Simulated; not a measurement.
G0W0 rungs for SiSe2 (1T monolayer).

The cell holds 3 atoms: 1 Si and 2 Se. Its edges and angles: a = 3.508 Å, b = 3.508 Å, c = 28.900 Å, α = 90.0°, β = 90.0°, γ = 120.0°. Vacuum lies along c.

```xyz
3
Lattice="3.5082 0.0000 0.0000 -1.7541 3.0382 0.0000 0.0000 0.0000 28.9000" Properties=species:S:1:pos:R:3
Si    0.0000    0.0000   14.4500
Se    0.0000    2.0255   15.8863
Se    1.7541    1.0127   13.0137
```

The structure was relaxed with PBE. The runs that relaxed it are not among those shown.

Runs so far (start PBE, PAW set soft_1 files, 6×6×1 mesh). Times are wall times on 4 threads of Arm Neoverse V1, shared host, good to a factor of about two.

| bands summed | cutoff (eV) | gap on the mesh (eV) | time |
| --- | --- | --- | --- |
| 116 | 27 | 1.304 | 17 s |
| 295 | 54 | 1.411 | 61 s |
| 615 | 90 | 1.526 | 4.6 min |

**Question.** What should the next rung give, with 1115 bands and screening to 135 eV, and where is the limit?

The error falls about as one over the bands when the cutoff rises with them. A line through the two highest rungs given predicts 1.574 eV; the run gave 1.594 eV, close to it. The two highest rungs put the limit near 1.676 eV, the pair below near 1.632 eV; their difference is a rough measure of what is unsettled in bands and cutoff; the mesh is a separate error.

Gaps are over the mesh's points; an edge off the mesh would be missed. Limits: not at the basis limit; coarse mesh for a sheet; no spin-orbit coupling.

[Paths, hosts, dates, memory and timing lines, banners, echoed tables and standing remarks are left out of the program output.]

[Logs are printed without paths, hosts, clocks, repeated set-up lines and the standing remarks that a program may print on its own settings, such as how far it seeks lower states.]

[Runs of the session that timed out or met a known fault of the program may be left out.]

[Cells called generated may have been cut or substituted from an entry of the Crystallography Open Database or the Materials Project.]

[Hosts, paths, dates, database ids (printed as entryN), source tags and the programs' standing remarks are cut or masked in the printed files.]
